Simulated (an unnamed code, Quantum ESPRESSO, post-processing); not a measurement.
# 1T-SiS2, 1 layer in an electric field, part 5 of 6

How does 1T-SiS2, 1 layer respond to a gate-like field without added charge?

Quantum ESPRESSO 7.5; plane-wave DFT, PBEsol, GBRV ultrasoft pseudopotentials; geometry and cross-check by the unnamed code with PAW datasets.

So far. Step 13 (Bands along a path: field -0.2 V/Å): Upper empty bands that drop with the field can be states of the vacuum, held by the sawtooth; they depend on the cell's width. Step 13 (Bands along a path: field -0.2 V/Å): Along this path the valence top lies between Γ and M and the conduction bottom at M.

## Step 14: Valence density

The density shows how far the electrons spill into the vacuum.

Contents of f0.rho.in:

```
&inputpp
  prefix = 'f0'
  outdir = './out'
  filplot = 'f0.rho.dat'
  plot_num = 0
/
```

The run is started by

```sh
$ OMP_NUM_THREADS=1 mpirun -n 2 pp.x -in f0.rho.in > f0.rho.out
```

Numbers of over 12 decimals in the logs are rounded to 6 here.

Output:

```text
[banner, memory and clock lines left out]
Program POST-PROC v.7.5 starts

          URL

     ./out/f0.save/

     IMPORTANT: XC functional enforced from input :
     Exchange-correlation= PBESOL
                           (   1   4  10   8   0   0   0)
     Any further DFT definition will be discarded
     Please, verify this is what you really want

     negative rho (up, down):  3.805E-04 0.000E+00

     Adding external electric field

     Computed dipole along edir(3) :
        Dipole               -0.0000 Ry au,         -0.0000 Debye
        Dipole field         -0.0000 Ry au,

        Potential amp.        0.0000 Ry
        Total length         34.0856 bohr

     Calling punch_plot, plot_num =   0
     Writing data to file  f0.rho.dat
     Message from routine chdens:
     namelist plot not found or invalid, exiting
```

Read from the output:

| Item | Value |
| --- | --- |
| electrons by integration | 16.00 e |

Mean over planes. Valence density, planar mean against z:

```
z (Å)  valence density, planar mean (e/Å³)
  4.5                               3.6e-5
  5.0                               1.7e-4
  5.5                               8.0e-4
  6.0                              0.00389
  6.5                               0.0196
  7.0                               0.0922
  7.5                                0.299
  8.0                                0.414
  8.5                                0.472
  9.0                                0.324
  9.5                                0.270
 10.0                                0.409
 10.5                                0.455
 11.0                                0.373
 11.5                                0.199
 12.0                               0.0485
 12.5                              0.00994
 13.0                              0.00200
 13.5                               4.1e-4
 14.0                               8.8e-5
 14.5                               1.9e-5
```

Valence density in the ca plane at fractional y = 0.000, with atoms of Si within 0.2 Å of it. It is the smooth field of the valence electrons, not physical close to the nuclei.

Values in units of 1e-1 e/Å³, 5 rows by 16 columns, each cell a mean:
```
0.0 0.0 0.0 0.0 0.0 0.1 0.9 2.9 3.2 1.3 0.1 0.0 0.0 0.0 0.0 0.0
0.0 0.0 0.0 0.0 0.0 0.2 2.2 3.7 3.4 2.8 0.3 0.0 0.0 0.0 0.0 0.0
0.0 0.0 0.0 0.0 0.0 0.2 3.0 3.7 3.1 3.7 0.4 0.0 0.0 0.0 0.0 0.0
0.0 0.0 0.0 0.0 0.0 0.1 1.6 3.6 3.6 2.2 0.2 0.0 0.0 0.0 0.0 0.0
0.0 0.0 0.0 0.0 0.0 0.1 0.7 2.8 4.3 1.1 0.1 0.0 0.0 0.0 0.0 0.0
```
Columns run along c (18.8 Å), rows up along a (3.3 Å). Atoms in or near the plane, at fractional coordinates: Si at (0.50, 0.00).

The density integrates to 16.000 electrons, as the 16 of the input ask.

## Step 15: Density by pp.x

Contents of f2.rho.in:

```
&inputpp
  prefix = 'f2'
  outdir = './out'
  filplot = 'f2.rho.dat'
  plot_num = 0
/
```

The run is started by

```sh
$ OMP_NUM_THREADS=1 mpirun -n 2 pp.x -in f2.rho.in > f2.rho.out
```

## Step 16: Charge moved by a field of 0.2 V/Å

Numbers from this step:

- largest charge moved across a plane: 0.001104 e/Å²
- dipole step: -0.9178 eV

Table of planar mean by z:

| z (Å) | planar mean (e/Å³) |
| --- | --- |
| 2.5 | 5.3e-8 |
| 3.0 | 1.8e-7 |
| 3.5 | 6.0e-7 |
| 4.0 | 2.0e-6 |
| 4.5 | 6.6e-6 |
| 5.0 | 2.1e-5 |
| 5.5 | 6.3e-5 |
| 6.0 | 1.8e-4 |
| 6.5 | 4.3e-4 |
| 7.0 | 7.1e-4 |
| 7.5 | 4.8e-4 |
| 8.0 | 2.4e-4 |
| 8.5 | 5.0e-5 |
| 9.0 | -3.4e-4 |
| 9.5 | 1.5e-4 |
| 10.0 | 2.6e-4 |
| 10.5 | -2.0e-4 |
| 11.0 | -2.8e-4 |
| 11.5 | -6.8e-4 |
| 12.0 | -6.2e-4 |
| 12.5 | -3.0e-4 |
| 13.0 | -1.1e-4 |
| 13.5 | -3.5e-5 |
| 14.0 | -1.1e-5 |
| 14.5 | -3.2e-6 |
| 15.0 | -9.0e-7 |
| 15.5 | -2.5e-7 |
| 16.0 | -6.9e-8 |

Table of running integral, electrons below z by z:

```csv
z (Å),"running integral, electrons below z (e/Å²)"
3.0,8.5e-8
3.5,2.8e-7
4.0,9.5e-7
4.5,3.2e-6
5.0,1.0e-5
5.5,3.2e-5
6.0,9.4e-5
6.5,2.6e-4
7.0,5.6e-4
7.5,8.8e-4
8.0,0.00102
8.5,0.00110
9.0,9.8e-4
9.5,9.3e-4
10.0,0.00109
10.5,0.00106
11.0,9.3e-4
11.5,6.8e-4
12.0,3.3e-4
12.5,1.3e-4
13.0,4.2e-5
13.5,1.3e-5
14.0,3.8e-6
14.5,1.1e-6
15.0,3.0e-7
15.5,8.1e-8
```

## Step 17: Polarisability from the dipole between 0 and 0.1 V/A

This step gave:

| Item | Value |
| --- | --- |
| change of slope in the vacuum | 0.10000 eV/Å |
| polarisability a cell | 3.445 Å³ |
| sheet polarisability 4πα/A | 4.590 Å |

The change of the potential energy, second field less first by z:

| z (Å) | change of the potential energy, second field less first (eV) |
| --- | --- |
| 0.0 | -0.355 |
| 0.5 | -0.660 |
| 1.0 | -0.610 |
| 1.5 | -0.560 |
| 2.0 | -0.510 |
| 2.5 | -0.460 |
| 3.0 | -0.410 |
| 3.5 | -0.360 |
| 4.0 | -0.310 |
| 4.5 | -0.260 |
| 5.0 | -0.210 |
| 5.5 | -0.161 |
| 6.0 | -0.113 |
| 6.5 | -0.0695 |
| 7.0 | -0.0358 |
| 7.5 | -0.0170 |
| 8.0 | -0.00935 |
| 8.5 | -0.00727 |
| 9.0 | -0.00562 |
| 9.5 | 0.00179 |
| 10.0 | 0.00685 |
| 10.5 | 0.00737 |
| 11.0 | 0.0114 |
| 11.5 | 0.0227 |
| 12.0 | 0.0482 |
| 12.5 | 0.0871 |
| 13.0 | 0.133 |
| 13.5 | 0.182 |
| 14.0 | 0.231 |
| 14.5 | 0.281 |
| 15.0 | 0.331 |
| 15.5 | 0.381 |
| 16.0 | 0.431 |
| 16.5 | 0.481 |
| 17.0 | 0.531 |
| 17.5 | 0.581 |
| 18.0 | 0.631 |
| 18.5 | 0.162 |

## Step 18: Dipole against field

The dipole along the normal, dipole moment by applied field:

| applied field (V/Å) | dipole along the normal, dipole moment (e·Å) |
| --- | --- |
| -0.200 | -0.0478 |
| 0.000 | 0 |
| 0.100 | 0.0239 |
| 0.200 | 0.0478 |

## Step 19: The same in the unnamed code: field 0.1 V/Å

A second code with its own PAW datasets, on the same atoms.

Level of this step: plane-wave DFT, PBE, unnamed-code PAW (unnamed code).

Contents of input.yaml:

```yaml
crystal:
  lattice:
    - [3.2999775094, 0.0, 0.0]
    - [-1.6499887547, 2.8578643551, 0.0]
    - [0.0, 0.0, 18.788854382]
  atoms:
    - { symbol: S, position: [0.6666666667, 0.3333333333, 0.4295406153] }
    - { symbol: Si, position: [0.0, 0.0, 0.4999999706] }
    - { symbol: S, position: [0.3333333333, 0.6666666667, 0.5704594141] }
kpoints:
  mp_grid: { grid: [12, 12, 1] }
hamiltonian:
  xc: pbe
scf:
  occupations: { method: fermi_dirac, width: 0.054 }
  convergence: { dr2_threshold: 1.0e-09 }
efield:
  axis: 3
  dipole_correction: true
  ramp_position: 0.97
  ramp_width: 0.04
  amplitude: 0.1
output:
  write_potential: true
  write_density: true
  volumetric_format: npy
```

The run is started by

```sh
$ dft run input.yaml --threads 2 --pin off --max-ram 4096MiB --backend cpu --events-out ev --progress --plain --runs-dir out
```

Output:

```text
[...]
Crystal: 3 atoms, lattice volume = 177.196 Å³
Basis set: ecut = 420 eV, 3519 PW (Γ)
Bands: 12, of which v1, the nominal top of the filled ones, is band 8 counted from 1 (7 counted from 0)
Symmetry: 6 space group operations
k-points: 19 of 144 (time reversal used)
[...]
SCF iter   1: F=—  HF=-2441.869821 eV  |F-HF|=—  |Δ(HF+E_count)|=         —  Δρ=2.42e-2  dr2=1.01e0  ethr=3.10e-3  p=0.025 e·Å  D=2.56e-2 V/Å  ΔV_dip=-0.48 eV  dr2_dipole=2.36e-5  V_vac-E_F(+/−)=7.20/5.94 eV  ⟨swp⟩=9.3  Hψ=2096  notcnv=0
[...]
SCF iter  10: F=-2441.598806 eV  HF=-2441.598806 eV  |F-HF|=2.18e-11  |Δ(HF+E_count)|=  1.40e-10  Δρ=3.62e-7  dr2=1.61e-10  ethr=6.25e-12  p=0.024 e·Å  D=2.44e-2 V/Å  ΔV_dip=-0.46 eV  dr2_dipole=7.21e-12  V_vac-E_F(+/−)=6.35/5.06 eV  ⟨swp⟩=5.0  Hψ=941  notcnv=0
SCF 1 converged in 10 iterations: F = -2441.598806 eV  dr2 = 1.61e-10
[...]
WARN: The output density's exchange-correlation potential varies sharply where the density is thin. Do not read a vacuum level from v_tot or v_xc, or from such a field of the output density. On a cell that repeats whose density bears no net charge and no dipole along the vacuum's axis use v_es (v_loc + v_h of the components); under efield.dipole_correction with no amplitude use v_es + v_field, which holds any externa [...]
SCF converged after 10 iterations
Free energy (F): -2441.598806 eV
[...]
Internal energy: -2441.598806 eV  (E = F + TS)
E sigma→0 (E₀):  -2441.598806 eV
Entropy (-TS):   -0.000000 eV (-0.000 meV/atom)
Fermi energy:    -1.874460 eV
Dipole field:    D = 0.024363 V/Å  (p = 0.023857 e·Å, saw-weighted, corrected)
Work function:   not extracted (applied field tilts the vacuum); planar V_es + V_field profile in the machine report
[...]
--- Band table (eV; the first three rows and the last of 19) ---
  k-point 0: bands = [... 4 lower, -3.0326, -3.0326, -2.9710, -2.9710, 1.2412, 1.9444, 2.6050, 2.6050]
  k-point 1: bands = [... 4 lower, -3.6340, -3.5683, -3.1766, -2.6541, 1.5294, 2.3125, 2.7337, 2.8071]
  k-point 2: bands = [... 4 lower, -4.1910, -4.1149, -3.5437, -2.6053, 1.0664, 2.8394, 3.3479, 3.5446]
  k-point 18: bands = [... 4 lower, -7.3725, -6.8960, -3.6276, -3.6118, 0.5640, 3.9444, 3.9672, 5.2531]
```

It took 3.4 s on 2 threads; peak memory 0.39 GiB.

This step gave:

```
free energy             : -2441.5988 eV
Fermi energy            : -1.874 eV
gap by band count       : 1.407 eV
dipole along the normal : 0.02386 e·Å
```

At 0.1 V/Å the unnamed code's dipole is 0.0239 e Å against 0.0239 from pw.x, under another functional.

## Step 20: Cross-check with the unnamed code: field -0.1 V/Å

input.yaml is the input of step 19 with these lines changed:

```diff
@@ -21,3 +21,3 @@
   ramp_width: 0.04
-  amplitude: 0.1
+  amplitude: -0.1
 output:
```

Output:

```text
[...]
Crystal: 3 atoms, lattice volume = 177.196 Å³
Basis set: ecut = 420 eV, 3519 PW (Γ)
Bands: 12, of which v1, the nominal top of the filled ones, is band 8 counted from 1 (7 counted from 0)
Symmetry: 6 space group operations
k-points: 19 of 144 (time reversal used)
[...]
--- Band table (eV; the first three rows and the last of 19) ---
  k-point 0: bands = [... 4 lower, -3.0610, -3.0610, -2.9994, -2.9994, 1.2128, 1.9160, 2.5766, 2.5766]
  k-point 1: bands = [... 4 lower, -3.6624, -3.5967, -3.2051, -2.6825, 1.5010, 2.2841, 2.7056, 2.7787]
  k-point 2: bands = [... 4 lower, -4.2194, -4.1434, -3.5721, -2.6338, 1.0380, 2.8112, 3.3195, 3.5188]
  k-point 18: bands = [... 4 lower, -7.4010, -6.9245, -3.6560, -3.6402, 0.5356, 3.9160, 3.9387, 5.2247]
[key lines of the parts left out:]
SCF converged after 10 iterations
Free energy (F): -2441.598807 eV
Fermi energy:    -1.902880 eV
Dipole field:    D = -0.024361 V/Å  (p = -0.023856 e·Å, saw-weighted, corrected)
```

It took 3.5 s on 2 threads; peak memory 0.39 GiB.

Read from the output:

* Fermi energy: -1.903 eV
* dipole along the normal: -0.02386 e·Å

## Step 21: Dipole against field, the unnamed code

The dipole along the normal, dipole moment by applied field:

```csv
applied field (V/Å),"dipole along the normal, dipole moment (e·Å)"
-0.1000,-0.0239
0.0000,6.6e-6
0.1000,0.0239
```

## Step 22: SCF with pw.x, with ecutwfc = 50 and ecutrho = 250

How much does a setting matter? One run is repeated with a change.

Level of this step: plane-wave DFT, PBEsol, GBRV ultrasoft pseudopotentials (Quantum ESPRESSO 7.5).

Contents of f1.w0.in:

```
&control
  prefix = 'f1.w0'
  outdir = './out'
  pseudo_dir = './pseudo'
  calculation = 'scf'
  tprnfor = .true.
  tefield = .true.
  dipfield = .true.
/
&system
  ibrav = 0
  nat = 3
  ntyp = 2
  ecutwfc = 50
  ecutrho = 250
  occupations = 'smearing'
  smearing = 'fd'
  degauss = 0.004
  edir = 3
  emaxpos = 0.97
  eopreg = 0.04
  eamp = 0.00194469
/
&electrons
  conv_thr = 1e-09
  mixing_beta = 0.4
  electron_maxstep = 120
  mixing_mode = 'plain'
/
ATOMIC_SPECIES
  S   32.0600  s_pbesol_v1.4.uspp.F.UPF
  Si  28.0850  si_pbesol_v1.uspp.F.UPF
CELL_PARAMETERS angstrom
  3.29997750941526 0.00000000000000 0.00000000000000
  -1.64998875470763 2.85786435507092 -0.00000000000000
  0.00000000000000 -0.00000000000000 18.78885438200000
ATOMIC_POSITIONS crystal
  S   0.666666666667 0.333333333333 0.429540615347
  Si  -0.000000000000 0.000000000000 0.499999970575
  S   0.333333333333 0.666666666667 0.570459414078
K_POINTS automatic
  12 12 1 0 0 0
```

The run is started by

```sh
$ OMP_NUM_THREADS=1 mpirun -n 2 pw.x -nk 2 -in f1.w0.in > f1.w0.out
```

Output:

```text
[banner, memory and clock lines left out]
Program PWSCF v.7.5 starts
[citation notice left out]

[...]
bravais-lattice index     =            0
     lattice parameter (alat)  =       6.2361  a.u.
     unit-cell volume          =    1195.7751 (a.u.)^3
     number of atoms/cell      =            3
     number of atomic types    =            2
     number of electrons       =        16.00
     number of Kohn-Sham states=           12
     kinetic-energy cutoff     =      50.0000  Ry
     charge density cutoff     =     250.0000  Ry
     scf convergence threshold =      1.0E-09
     mixing beta               =       0.4000
     number of iterations used =            8  plain     mixing
     Exchange-correlation= SLA  PW   PSX  PSC
                           (   1   4  10   8   0   0   0)

[...]
PseudoPot. # 1 for S  read from file:
     ./pseudo/s_pbesol_v1.4.uspp.F.UPF
     Pseudo is Ultrasoft + core correction, Zval =  6.0
     Generated by new atomic code, or converted to UPF format
     Using radial grid of  907 points,  6 beta functions with:
                l(1) =   0
                l(2) =   0
                l(3) =   1
                l(4) =   1
                l(5) =   2
                l(6) =   2
     Q(r) pseudized with  8 coefficients,  rinner =    1.300   1.300   1.300
                                                       1.300   1.300

     PseudoPot. # 2 for Si read from file:
     ./pseudo/si_pbesol_v1.uspp.F.UPF
     Pseudo is Ultrasoft + core correction, Zval =  4.0
     Generated by new atomic code, or converted to UPF format
     Using radial grid of  899 points,  6 beta functions with:
                l(1) =   0
                l(2) =   0
                l(3) =   1
                l(4) =   1
                l(5) =   2
                l(6) =   2
     Q(r) pseudized with  8 coefficients,  rinner =    0.900   0.900   0.900
                                                       0.900   0.900

     atomic species   valence    mass     pseudopotential
     S                 6.00    32.06000     S ( 1.00)
     Si                4.00    28.08500     Si( 1.00)

     No symmetry found

[...]
number of k points=    74  Fermi-Dirac smearing, width (Ry)=  0.0040
[...]
Dense  grid:    80003 G-vectors     FFT dimensions: (  32,  32, 180)

     Smooth grid:    56961 G-vectors     FFT dimensions: (  30,  30, 160)

     Initial potential from superposition of free atoms

     starting charge      15.9993, renormalised to      16.0000

     negative rho (up, down):  7.017E-05 0.000E+00

     Adding external electric field

     Computed dipole along edir(3) :
        Dipole                0.0000 Ry au,          0.0000 Debye
        Dipole field          0.0000 Ry au,

        E field amplitude [Ha a.u.]:  1.9447E-03
        Potential amp.        0.1326 Ry
        Total length         34.0856 bohr

     Starting wfcs are   12 randomized atomic wfcs

     Self-consistent Calculation

     iteration #  1     ecut=    50.00 Ry     beta= 0.40
     Davidson diagonalization with overlap
     ethr =  1.00E-02,  avg # of iterations =  4.0

     Threshold (ethr) on eigenvalues was too large:
     Diagonalizing with lowered threshold

     Davidson diagonalization with overlap
     ethr =  4.22E-04,  avg # of iterations =  4.7

     negative rho (up, down):  5.885E-05 0.000E+00

     Adding external electric field

     Computed dipole along edir(3) :
        Dipole                0.1059 Ry au,          0.2692 Debye
        Dipole field          0.0011 Ry au,

        E field amplitude [Ha a.u.]:  1.9447E-03
        Potential amp.        0.0567 Ry
        Total length         34.0856 bohr

     total energy              =     -57.71643799 Ry
     estimated scf accuracy    <       0.06921164 Ry

     iteration #  2     ecut=    50.00 Ry     beta= 0.40
[...]
negative rho (up, down):  6.082E-05 0.000E+00

[...]
Dipole               -0.0600 Ry au,         -0.1525 Debye
[...]
E field amplitude [Ha a.u.]:  1.9447E-03
[...]
total energy              =     -57.71633304 Ry
     estimated scf accuracy    <       0.02192028 Ry

     iteration #  3     ecut=    50.00 Ry     beta= 0.40
[...]
negative rho (up, down):  6.339E-05 0.000E+00

[...]
Dipole                0.0561 Ry au,          0.1425 Debye
[...]
E field amplitude [Ha a.u.]:  1.9447E-03
[...]
total energy              =     -57.71800322 Ry
     estimated scf accuracy    <       0.02894751 Ry

     iteration #  4     ecut=    50.00 Ry     beta= 0.40
[...]
negative rho (up, down):  6.645E-05 0.000E+00

[...]
Dipole                0.0507 Ry au,          0.1288 Debye
[...]
E field amplitude [Ha a.u.]:  1.9447E-03
[...]
total energy              =     -57.72150662 Ry
     estimated scf accuracy    <       0.00109287 Ry

     iteration #  5     ecut=    50.00 Ry     beta= 0.40
[...]
c_bands:  1 eigenvalues not converged
     c_bands:  1 eigenvalues not converged
     c_bands:  1 eigenvalues not converged
     c_bands:  1 eigenvalues not converged
[...]
negative rho (up, down):  6.933E-05 0.000E+00

[...]
Dipole                0.0424 Ry au,          0.1077 Debye
[...]
E field amplitude [Ha a.u.]:  1.9447E-03
[...]
total energy              =     -57.72169180 Ry
     estimated scf accuracy    <       0.00030445 Ry

     iteration #  6     ecut=    50.00 Ry     beta= 0.40
[...]
negative rho (up, down):  7.031E-05 0.000E+00

[...]
Dipole                0.0457 Ry au,          0.1161 Debye
[...]
E field amplitude [Ha a.u.]:  1.9447E-03
[...]
total energy              =     -57.72174763 Ry
     estimated scf accuracy    <       0.00002507 Ry

[...]
iteration # 10     ecut=    50.00 Ry     beta= 0.40
[...]
negative rho (up, down):  7.177E-05 0.000E+00

[...]
Dipole                0.0452 Ry au,          0.1148 Debye
[...]
E field amplitude [Ha a.u.]:  1.9447E-03
[...]
total energy              =     -57.72176378 Ry
     estimated scf accuracy    <       0.00000002 Ry

     iteration # 11     ecut=    50.00 Ry     beta= 0.40
[...]
negative rho (up, down):  7.184E-05 0.000E+00

[...]
Dipole                0.0451 Ry au,          0.1147 Debye
[...]
E field amplitude [Ha a.u.]:  1.9447E-03
[...]
total energy              =     -57.72176378 Ry
     estimated scf accuracy    <          3.3E-09 Ry

     iteration # 12     ecut=    50.00 Ry     beta= 0.40
[...]
negative rho (up, down):  7.188E-05 0.000E+00

[...]
Dipole                0.0451 Ry au,          0.1148 Debye
[...]
E field amplitude [Ha a.u.]:  1.9447E-03
[...]
total energy              =     -57.72176379 Ry
     estimated scf accuracy    <          8.0E-09 Ry

     iteration # 13     ecut=    50.00 Ry     beta= 0.40
[...]
negative rho (up, down):  7.194E-05 0.000E+00

[...]
Dipole                0.0452 Ry au,          0.1148 Debye
[...]
E field amplitude [Ha a.u.]:  1.9447E-03
[...]
End of self-consistent calculation

          k = 0.0000 0.0000 0.0000 (  7021 PWs)   bands (ev):

   -17.8226 -15.2170  -8.0331  -3.7370  -3.0558  -3.0558  -2.9899  -2.9899
     1.1740   1.8152   2.5358   2.5358

          k = 0.0000 0.0962 0.0000 (  7056 PWs)   bands (ev):

   -17.7195 -15.1446  -7.9848  -4.1343  -3.6621  -3.5957  -3.2037  -2.6709
     1.4718   2.2137   2.6628   2.7388

[...]
the Fermi energy is    -1.9323 ev

!    total energy              =     -57.72176379 Ry
     estimated scf accuracy    <          2.1E-11 Ry
     smearing contrib. (-TS)   =      -0.00000004 Ry
     internal energy E=F+TS    =     -57.72176375 Ry

     The total energy is F=E-TS. E is the sum of the following terms:
     one-electron contribution =    -322.37568006 Ry
     hartree contribution      =     164.32051673 Ry
     xc contribution           =     -21.10086435 Ry
     ewald contribution        =     121.43441815 Ry
     electric field correction =      -0.00015421 Ry

     convergence has been achieved in  13 iterations

     negative rho (up, down):  7.194E-05 0.000E+00

     Forces acting on atoms (cartesian axes, Ry/au):

     atom    1 type  1   force =     0.00000008    0.00000003    0.00614894
     atom    2 type  2   force =    -0.00000002   -0.00000003    0.00114496
     atom    3 type  1   force =    -0.00000006    0.00000001   -0.00729390

     Total force =     0.009608     Total SCF correction =     0.000009

[...]
```

Beside the run it was changed from:

```
                     quantity   this run  unchanged run  difference
dipole along the normal (e·Å)    0.02390        0.02392     -2.1e-5
             free energy (eV)  -785.3446      -785.3439     -6.8e-4
               SCF iterations         13              8
```

The free energy moves by -0.23 meV an atom.

This run starts from superposed atoms, the unchanged one from a saved density, so their iteration counts don't compare.

The physical values in this table move by up to 0.087 %.

(Continued in part 6 of 6.)

[Logs are printed without paths, hosts, clocks, repeated set-up lines and the standing remarks that a program may print on its own settings, such as how far it seeks lower states.]

[Hosts, paths, dates, database ids (printed as entryN), source tags and the programs' standing remarks are cut or masked in the printed files.]

[Maps of the electrostatic potential energy from the unnamed code leave out the sawtooth potential of an applied field or a dipole correction, so their vacuum need not be flat; planar profiles and work functions include it.]
